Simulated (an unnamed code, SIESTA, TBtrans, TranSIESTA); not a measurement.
## Green-function transport: 2 Zn atoms in a C chain (relaxed at zero bias, lead layers held)

Aim: how much does the transmission of 2 Zn atoms in a C chain (relaxed at zero bias, lead layers held) hang on the level of theory? The current runs along the third cell vector; the first and last atoms are layers of the leads.

Main program and level: SIESTA 5.4.2, the unnamed code, TranSIESTA 5.4.2 and TBtrans 5.4.2; PBE, numerical atomic orbitals (DZP), PseudoDojo norm-conserving files converted to PSML; other levels are named step by step, in the first sound run; inputs show where later runs differ.

Report form: the programs' logs are mostly left out.

## 1. Set-up

The cell holds 18 atoms: 16 C and 2 Zn. Cell: a = 9.000 Å, b = 9.000 Å, c = 25.518 Å, α = 90.0°, β = 90.0°, γ = 90.0°. Regions: left electrode layer, 6 atoms (6 C); scattering region, 6 atoms (4 C and 2 Zn); right electrode layer, 6 atoms (6 C). Vacuum lies along a and b. The structure's axis is c.

## 2. Relaxation with the leads held

The cell was put together by a script, and a conductance hangs on how the channel binds, so the channel relaxes first, in a cell of fixed length. The input lists the atoms that are held; the electrode layers are among them, since they must match the electrode run.

RELAX.fdf

```
SystemLabel RELAX
NumberOfAtoms 18
NumberOfSpecies 2
%block ChemicalSpeciesLabel
  1 6 C
  2 30 Zn
%endblock ChemicalSpeciesLabel
LatticeConstant 1.0 Ang
%block LatticeVectors
  9.000000 0.000000 0.000000
  0.000000 9.000000 0.000000
  0.000000 0.000000 25.518000
%endblock LatticeVectors
AtomicCoordinatesFormat Ang
%block AtomicCoordinatesAndAtomicSpecies
  4.500000 4.500000 0.640000 1
  4.500000 4.500000 1.920000 1
  4.500000 4.500000 3.200000 1
  4.500000 4.500000 4.480000 1
  4.500000 4.500000 5.760000 1
  4.500000 4.500000 7.040000 1
  4.500000 4.500000 8.320000 1
  4.500000 4.500000 9.600000 1
  4.500000 4.500000 11.459000 2
  4.500000 4.500000 14.059000 2
  4.500000 4.500000 15.918000 1
  4.500000 4.500000 17.198000 1
  4.500000 4.500000 18.478000 1
  4.500000 4.500000 19.758000 1
  4.500000 4.500000 21.038000 1
  4.500000 4.500000 22.318000 1
  4.500000 4.500000 23.598000 1
  4.500000 4.500000 24.878000 1
%endblock AtomicCoordinatesAndAtomicSpecies
XC.Functional GGA
XC.Authors PBE
PAO.BasisSize DZP
PAO.EnergyShift 0.01 Ry
PAO.SplitNorm 0.15
Mesh.Cutoff 300 Ry
ElectronicTemperature 800 K
Spin non-polarized
MaxSCFIterations 100
SCF.MustConverge false
SCF.DM.Tolerance 0.0002
SCF.H.Tolerance 0.002 eV
SCF.Mixer.Method Pulay
SCF.Mixer.Weight 0.1
SCF.Mixer.History 10
WriteMullikenPop 1
%block kgrid.MonkhorstPack
  1 0 0 0.0
  0 1 0 0.0
  0 0 4 0.0
%endblock kgrid.MonkhorstPack
MD.TypeOfRun Broyden
MD.Steps 40
MD.MaxForceTol 0.05 eV/Ang
MD.MaxDispl 0.15 Ang
Geometry.Must.Converge false
WriteForces true
WriteMDXmol true
%block Geometry.Constraints
  atom [1 -- 6]
  atom [13 -- 18]
%endblock Geometry.Constraints
```

The run is started by

```console
OMP_NUM_THREADS=1 mpirun -n 2 siesta RELAX.fdf > relax.out
```

Relaxation path:

```
step  energy less that of the first step (eV)
   1                                   0.0000
   2                                   0.5799
   3                                  -0.4077
   4                                  -0.4971
   5                                  -0.5146
```

The atoms that moved most (Å):

```
atom     dx     dy      dz  length
Zn10  0.000  0.000  -0.096   0.096
 Zn9  0.000  0.000   0.096   0.096
 C12  0.000  0.000  -0.080   0.080
  C7  0.000  0.000   0.080   0.080
  C8  0.000  0.000   0.075   0.075
 C11  0.000  0.000  -0.075   0.075
```

This step gave:

| Property | Result |
| --- | --- |
| free energy | -13966.4051 eV |
| Fermi energy | -4.275 eV |
| orbitals | 246 |
| largest force component on a free atom | 0.02627 eV/Å |
| geometry steps | 6 |

The path lists 5 of the run's 6 geometries; the energy of the last one is missing from the table. From the first geometry to the last the energy changes by -0.515 eV.

## 3. The same cell by plane waves

This step: PBE, plane waves with PAW; transmission by layers (unnamed code).

Plane waves have no basis tied to the atoms, so this run checks the orbital bases from outside. It uses PAW potentials and a periodic cell whose end atoms stand for the leads. Level: PBE, plane waves with PAW; transmission by layers.

input.yaml

```yaml
crystal:
  lattice:
    - [9.0, 0.0, 0.0]
    - [0.0, 9.0, 0.0]
    - [0.0, 0.0, 25.518]
  atoms:
    - { symbol: C, position: [0.5000000001, 0.5000000001, 0.0250803355] }
    - { symbol: C, position: [0.5000000001, 0.5000000001, 0.0752410064] }
    - { symbol: C, position: [0.5000000001, 0.5000000001, 0.1254016773] }
    - { symbol: C, position: [0.5000000001, 0.5000000001, 0.1755623482] }
    - { symbol: C, position: [0.5000000001, 0.5000000001, 0.2257230191] }
    - { symbol: C, position: [0.5000000001, 0.5000000001, 0.27588369] }
    - { symbol: C, position: [0.5, 0.5000000001, 0.3291956446] }
    - { symbol: C, position: [0.5000000001, 0.5000000001, 0.3791419143] }
    - { symbol: Zn, position: [0.5000000008, 0.4999999993, 0.4528106667] }
    - { symbol: Zn, position: [0.5000000006, 0.5000000001, 0.5471892149] }
    - { symbol: C, position: [0.5000000002, 0.5, 0.6208589467] }
    - { symbol: C, position: [0.5000000001, 0.5000000001, 0.6708034721] }
    - { symbol: C, position: [0.5000000001, 0.5000000001, 0.7241163102] }
    - { symbol: C, position: [0.5000000001, 0.5000000001, 0.7742769811] }
    - { symbol: C, position: [0.5000000001, 0.5000000001, 0.824437652] }
    - { symbol: C, position: [0.5000000001, 0.5000000001, 0.8745983229] }
    - { symbol: C, position: [0.5000000001, 0.5000000001, 0.9247589938] }
    - { symbol: C, position: [0.5000000001, 0.5000000001, 0.9749196647] }
kpoints:
  mp_grid: { grid: [1, 1, 3] }
hamiltonian:
  xc: pbe
scf:
  occupations: { method: fermi_dirac, width: 0.05 }
output:
  transmission:
    leads: [[0, 1]]
    e_range: [-2.0, 2.0]
    de: 0.05
    kmesh: [1, 1]
    reduced_basis: true
  write_potential: true
  write_density: true
  volumetric_format: npy
```

The run is started by

```console
dft run input.yaml --threads 2 --pin off --max-ram 4096MiB --backend cpu --events-out ev --progress --plain --runs-dir out
```

Elapsed: 18 min, on 2 threads; peak memory 3.4 GiB.

The run was cut off at its time limit.

The time given ran out before the run ended, so this step gives no result.

## 4. The electrode

This step: PBE, numerical atomic orbitals (DZP), PseudoDojo norm-conserving files converted to PSML; periodic bulk run (SIESTA 5.4.2).

System of this step: principal layer of the lead. The cell holds 6 atoms: 6 C. Its edges and angles: a = 9.000 Å, b = 9.000 Å, c = 7.680 Å, α = 90.0°, β = 90.0°, γ = 90.0°. Vacuum lies along a and b. The structure's axis is c.

The half-infinite leads enter through self-energies, which come from the Hamiltonian of one bulk principal layer. This run also gives the lead's Fermi level, to which the junction is matched.

ELEC.fdf

```
SystemLabel ELEC
NumberOfAtoms 6
NumberOfSpecies 2
%block ChemicalSpeciesLabel
  1 6 C
  2 30 Zn
%endblock ChemicalSpeciesLabel
LatticeConstant 1.0 Ang
%block LatticeVectors
  9.000000 0.000000 0.000000
  0.000000 9.000000 0.000000
  0.000000 0.000000 7.680000
%endblock LatticeVectors
AtomicCoordinatesFormat Ang
%block AtomicCoordinatesAndAtomicSpecies
  4.500000 4.500000 0.640000 1
  4.500000 4.500000 1.920000 1
  4.500000 4.500000 3.200000 1
  4.500000 4.500000 4.480000 1
  4.500000 4.500000 5.760000 1
  4.500000 4.500000 7.040000 1
%endblock AtomicCoordinatesAndAtomicSpecies
XC.Functional GGA
XC.Authors PBE
PAO.BasisSize DZP
PAO.EnergyShift 0.01 Ry
PAO.SplitNorm 0.15
Mesh.Cutoff 300 Ry
ElectronicTemperature 300 K
Spin non-polarized
MaxSCFIterations 200
SCF.MustConverge true
SCF.DM.Tolerance 0.0001
SCF.H.Tolerance 0.001 eV
SCF.Mixer.Method Pulay
SCF.Mixer.Weight 0.1
SCF.Mixer.History 10
WriteMullikenPop 1
%block kgrid.MonkhorstPack
  1 0 0 0.0
  0 1 0 0.0
  0 0 40 0.0
%endblock kgrid.MonkhorstPack
Diag.ParallelOverK true
TS.HS.Save true
TS.DE.Save true
```

The run is started by

```console
OMP_NUM_THREADS=1 mpirun -n 2 siesta ELEC.fdf > dzp.lead.out
```

Numbers from this step:

| Quantity | Value |
| --- | --- |
| free energy | -974.2670 eV |
| Fermi energy | -4.848 eV |
| orbitals | 78 |
| largest coupling past the next principal layer | 0 eV |

SIESTA lists orbital radii in bohr. The longest on the lead's atoms, 5.44 bohr, is 2.88 Å, so two such orbitals overlap up to 5.75 Å; the nearest atoms of layers two apart are 8.96 Å apart. The projectors of the pseudopotentials let the Hamiltonian reach a little farther than the overlap.

A principal layer may touch only the next one. The stored Hamiltonian has no element past the next layer.

## 5. The junction at zero bias, case PBE, DZP

This step: PBE, numerical atomic orbitals (DZP), PseudoDojo norm-conserving files converted to PSML; open system by non-equilibrium Green functions (TranSIESTA 5.4.2).

System of this step: 2 Zn atoms in a C chain as built, then relaxed. The cell holds 18 atoms: 16 C and 2 Zn. Its edges and angles: a = 9.000 Å, b = 9.000 Å, c = 25.518 Å, α = 90.0°, β = 90.0°, γ = 90.0°. Regions: left electrode layer, 6 atoms (6 C); scattering region, 6 atoms (4 C and 2 Zn); right electrode layer, 6 atoms (6 C). Vacuum lies along a and b. The structure's axis is c.

The scattering region is made self-consistent with the leads attached; the density comes from a contour in the complex plane, and the charge is free to flow in or out.

DEV.fdf

```
SystemLabel DEV
NumberOfAtoms 18
NumberOfSpecies 2
%block ChemicalSpeciesLabel
  1 6 C
  2 30 Zn
%endblock ChemicalSpeciesLabel
LatticeConstant 1.0 Ang
%block LatticeVectors
  9.000000 0.000000 0.000000
  0.000000 9.000000 0.000000
  0.000000 0.000000 25.518000
%endblock LatticeVectors
AtomicCoordinatesFormat Ang
%block AtomicCoordinatesAndAtomicSpecies
  4.500000 4.500000 0.640000 1
  4.500000 4.500000 1.920000 1
  4.500000 4.500000 3.200000 1
  4.500000 4.500000 4.480000 1
  4.500000 4.500000 5.760000 1
  4.500000 4.500000 7.040000 1
  4.500000 4.500000 8.400414 1
  4.500000 4.500000 9.674943 1
  4.500000 4.500000 11.554823 2
  4.500000 4.500000 13.963174 2
  4.500000 4.500000 15.843079 1
  4.500000 4.500000 17.117563 1
  4.500000 4.500000 18.478000 1
  4.500000 4.500000 19.758000 1
  4.500000 4.500000 21.038000 1
  4.500000 4.500000 22.318000 1
  4.500000 4.500000 23.598000 1
  4.500000 4.500000 24.878000 1
%endblock AtomicCoordinatesAndAtomicSpecies
XC.Functional GGA
XC.Authors PBE
PAO.BasisSize DZP
PAO.EnergyShift 0.01 Ry
PAO.SplitNorm 0.15
Mesh.Cutoff 300 Ry
ElectronicTemperature 300 K
Spin non-polarized
MaxSCFIterations 200
SCF.MustConverge true
SCF.DM.Tolerance 0.002
SCF.H.Tolerance 0.03 eV
TS.SCF.DM.Tolerance 0.0001
TS.SCF.H.Tolerance 2.205e-04 Ry
SCF.Mixer.Method Pulay
SCF.Mixer.Weight 0.1
SCF.Mixer.History 10
WriteMullikenPop 1
%block kgrid.MonkhorstPack
  1 0 0 0.0
  0 1 0 0.0
  0 0 6 0.0
%endblock kgrid.MonkhorstPack
%block TS.Elecs
  Left
  Right
%endblock TS.Elecs
%block TS.Elec.Left
  HS ELEC.TSHS
  DM-init bulk
  chemical-potential Left
  semi-inf-direction -A3
  electrode-position 1
  bulk true
  Eta 0.0001 eV
  Out-of-core true
  tbt.Out-of-core false
%endblock TS.Elec.Left
%block TS.Elec.Right
  HS ELEC.TSHS
  DM-init bulk
  chemical-potential Right
  semi-inf-direction +A3
  electrode-position end -1
  bulk true
  Eta 0.0001 eV
  Out-of-core true
  tbt.Out-of-core false
%endblock TS.Elec.Right
%block TS.ChemPots
  Left
  Right
%endblock TS.ChemPots
%block TS.ChemPot.Left
  mu V/2
  contour.eq
    begin
      C-Left
      T-Left
    end
%endblock TS.ChemPot.Left
%block TS.Contour.C-Left
  part circle
  from -150.0 eV + V/2 to -10 kT + V/2
  points 40
  method g-legendre
%endblock TS.Contour.C-Left
%block TS.Contour.T-Left
  part tail
  from prev to inf
  points 10
  method g-fermi
%endblock TS.Contour.T-Left
%block TS.ChemPot.Right
  mu -V/2
  contour.eq
    begin
      C-Right
      T-Right
    end
%endblock TS.ChemPot.Right
%block TS.Contour.C-Right
  part circle
  from -150.0 eV - V/2 to -10 kT - V/2
  points 40
  method g-legendre
%endblock TS.Contour.C-Right
%block TS.Contour.T-Right
  part tail
  from prev to inf
  points 10
  method g-fermi
%endblock TS.Contour.T-Right
TS.Elecs.Neglect.Principal true
TS.Contours.Eq.Pole 2.5 eV
%block TS.Contours.nEq
  neq
%endblock TS.Contours.nEq
%block TS.Contour.nEq.neq
  part line
  from -|V|/2 - 5 kT to |V|/2 + 5 kT
  delta 0.02 eV
  method mid-rule
%endblock TS.Contour.nEq.neq
SaveElectrostaticPotential true
DM.UseSaveDM true
SolutionMethod transiesta
TS.Voltage 0 eV
TS.SCF.dQ.Converge false
TS.Contours.nEq.Eta 0.005 eV
```

The run is started by

```console
OMP_NUM_THREADS=1 mpirun -n 2 siesta DEV.fdf > dzp.scf0.out
```

This step gave:

| Quantity | Value |
| --- | --- |
| orbitals | 246 |
| excess charge of the open region | -0.105 e |

The open region is not held to a fixed charge; it ends 0.10 electron under neutrality, which is much: levels can be shifted.

## 6. Transmission at zero bias, case PBE, DZP

This step: PBE, numerical atomic orbitals (DZP), PseudoDojo norm-conserving files converted to PSML; open system by non-equilibrium Green functions (TBtrans 5.4.2).

With the Hamiltonian fixed, the transmission follows on an energy grid along the real axis; no further self-consistency is needed.

TBT.fdf

```
TS.Voltage 0 eV
%block TBT.k
  1 0 0 0.0
  0 1 0 0.0
  0 0 1 0.0
%endblock TBT.k
%block TBT.Contour.line
  from -2.0125 eV to 2.0125 eV
  delta 0.025 eV
  method mid-rule
%endblock TBT.Contour.line
TBT.T.Bulk true
TBT.DOS.Gf true
TBT.T.Eig 3
TBT.Elecs.Eta 0.0001 eV
TBT.DOS.A true
TBT.Current.Orb true
%include DEV.fdf
```

The run is started by

```console
OMP_NUM_THREADS=1 mpirun -n 2 tbtrans TBT.fdf > dzp.tbt0.out
```

Numbers from this step:

- transmission at the Fermi level: 0.008563
- open channels of the lead: 2.000
- conductance: 0.008580 G₀
- thermopower: -8.210 μV/K

One spin. Transmission against energy, zero at the Fermi level:

```
energy (eV)  transmission
     -2.000       0.00201
     -1.900       0.00210
     -1.800       0.00220
     -1.700       0.00231
     -1.600       0.00243
     -1.500       0.00256
     -1.400       0.00271
     -1.300       0.00287
     -1.200       0.00305
     -1.100       0.00325
     -1.000       0.00348
     -0.900       0.00374
     -0.800       0.00403
     -0.700       0.00437
     -0.600       0.00475
     -0.500       0.00518
     -0.400       0.00568
     -0.300       0.00625
     -0.200       0.00691
     -0.100       0.00768
      0.000       0.00856
      0.100       0.00960
      0.200        0.0108
      0.300        0.0122
      0.400        0.0139
      0.500        0.0159
      0.600        0.0183
      0.700        0.0211
      0.800        0.0245
      0.900        0.0286
      1.000        0.0336
      1.100        0.0397
      1.200        0.0472
      1.300        0.0565
      1.400        0.0680
      1.500        0.0823
      1.600         0.100
      1.700         0.123
      1.800         0.152
      1.900         0.189
      2.000         0.236
```

Mulliken DOS an atom, one spin over height of the atomic layer and energy from the Fermi level.

Values in states/eV, 22 rows by 6 columns, each cell a mean:
```
0.063 0.135 0.159 0.159 0.135 0.063
0.050 0.139 0.128 0.128 0.139 0.050
0.039 0.143 0.103 0.103 0.143 0.039
0.030 0.146 0.086 0.086 0.146 0.030
0.023 0.148 0.072 0.072 0.148 0.023
0.017 0.151 0.062 0.062 0.151 0.017
0.014 0.153 0.053 0.053 0.153 0.014
0.011 0.155 0.047 0.047 0.155 0.011
0.010 0.158 0.042 0.042 0.158 0.010
0.010 0.160 0.037 0.037 0.160 0.010
0.011 0.163 0.034 0.034 0.163 0.011
0.014 0.166 0.031 0.031 0.166 0.014
0.018 0.170 0.028 0.028 0.170 0.018
0.024 0.174 0.026 0.026 0.174 0.024
0.030 0.178 0.025 0.025 0.178 0.030
0.039 0.183 0.023 0.023 0.183 0.039
0.049 0.188 0.022 0.022 0.188 0.049
0.061 0.194 0.021 0.021 0.194 0.061
0.075 0.200 0.021 0.021 0.200 0.075
0.091 0.206 0.020 0.020 0.206 0.091
0.110 0.212 0.020 0.020 0.212 0.110
0.130 0.218 0.019 0.019 0.218 0.130
```
Columns: height of the atomic layer (Å) from 8.40 to 17.1 (not evenly spaced); rows upwards: energy from the Fermi level (eV) from -2 to 2.

One spin. The open channels of the lead stays at 2.00 for energy from -2 to 2 eV.

One spin; device region. Table of density of states, device by energy, zero at the Fermi level; read off at these points:

```
energy (eV)  density of states, device (states/eV)
       -2.0                                  0.755
       -1.8                                  0.697
       -1.6                                  0.644
       -1.4                                  0.596
       -1.2                                  0.554
       -1.0                                  0.518
       -0.8                                  0.487
       -0.6                                  0.462
       -0.4                                  0.443
       -0.2                                  0.428
        0.0                                  0.419
        0.2                                  0.415
        0.4                                  0.416
        0.6                                  0.423
        0.8                                  0.437
        1.0                                  0.458
        1.2                                  0.487
        1.4                                  0.528
        1.6                                  0.582
        1.8                                  0.654
        2.0                                  0.750
```

Table of eigenchannel transmission, channel 1 = channel 2 by energy, zero at the Fermi level:

```
energy (eV)  eigenchannel transmission, channel 1 = channel 2
     -2.000                                           0.00100
     -1.900                                           0.00105
     -1.800                                           0.00110
     -1.700                                           0.00116
     -1.600                                           0.00121
     -1.500                                           0.00128
     -1.400                                           0.00135
     -1.300                                           0.00143
     -1.200                                           0.00152
     -1.100                                           0.00163
     -1.000                                           0.00174
     -0.900                                           0.00187
     -0.800                                           0.00202
     -0.700                                           0.00218
     -0.600                                           0.00237
     -0.500                                           0.00259
     -0.400                                           0.00284
     -0.300                                           0.00313
     -0.200                                           0.00346
     -0.100                                           0.00384
      0.000                                           0.00428
      0.100                                           0.00480
      0.200                                           0.00540
      0.300                                           0.00612
      0.400                                           0.00696
      0.500                                           0.00795
      0.600                                           0.00914
      0.700                                            0.0106
      0.800                                            0.0123
      0.900                                            0.0143
      1.000                                            0.0168
      1.100                                            0.0199
      1.200                                            0.0236
      1.300                                            0.0282
      1.400                                            0.0340
      1.500                                            0.0412
      1.600                                            0.0502
      1.700                                            0.0615
      1.800                                            0.0759
      1.900                                            0.0943
      2.000                                             0.118
```

The conductance is 0.00858 G0. The largest eigenchannels at the Fermi level pass 0.0043 and 0.0043. The thermopower is negative, since T(E) rises through the Fermi level. By hand: With G0 = 2e²/h = 77.48 µS, G = 0.00858 × 77.48 µS = 0.665 µS, a resistance of 1.50 MΩ. Mott's formula S = −(π²k²T/3e) d ln T/dE has the factor 7.33 µV/K × eV at 300 K; T(−0.05 eV) = 0.008103 and T(+0.05 eV) = 0.009061 give a slope of 1.12 per eV and S ≈ -8.19 µV/K, against -8.21 from the full integral.

## 7. The junction at zero bias, case basis TZP

This step: PBE, numerical atomic orbitals (TZP), PseudoDojo norm-conserving files converted to PSML; open system by non-equilibrium Green functions (TranSIESTA 5.4.2).

Changed here: basis TZP. A smaller basis is cheaper as a rule and a larger one more complete; the conductance shows what that is worth. The electrode was run again at this level first.

Edit DEV.fdf of step 5 so:

```diff
@@ -36,3 +36,3 @@
 XC.Authors PBE
-PAO.BasisSize DZP
+PAO.BasisSize TZP
 PAO.EnergyShift 0.01 Ry
```

The run is started by

```console
OMP_NUM_THREADS=1 mpirun -n 2 siesta DEV.fdf > tzp.scf0.out
```

The open region is not held to a fixed charge; it ends 0.11 electron under neutrality, which is much: levels can be shifted.

(Part 1 of 2 ends here.)

[Logs are printed without paths, hosts, clocks, repeated set-up lines and the standing remarks that a program may print on its own settings, such as how far it seeks lower states.]

[Hosts, paths, dates, database ids (printed as entryN), source tags and the programs' standing remarks are cut or masked in the printed files.]
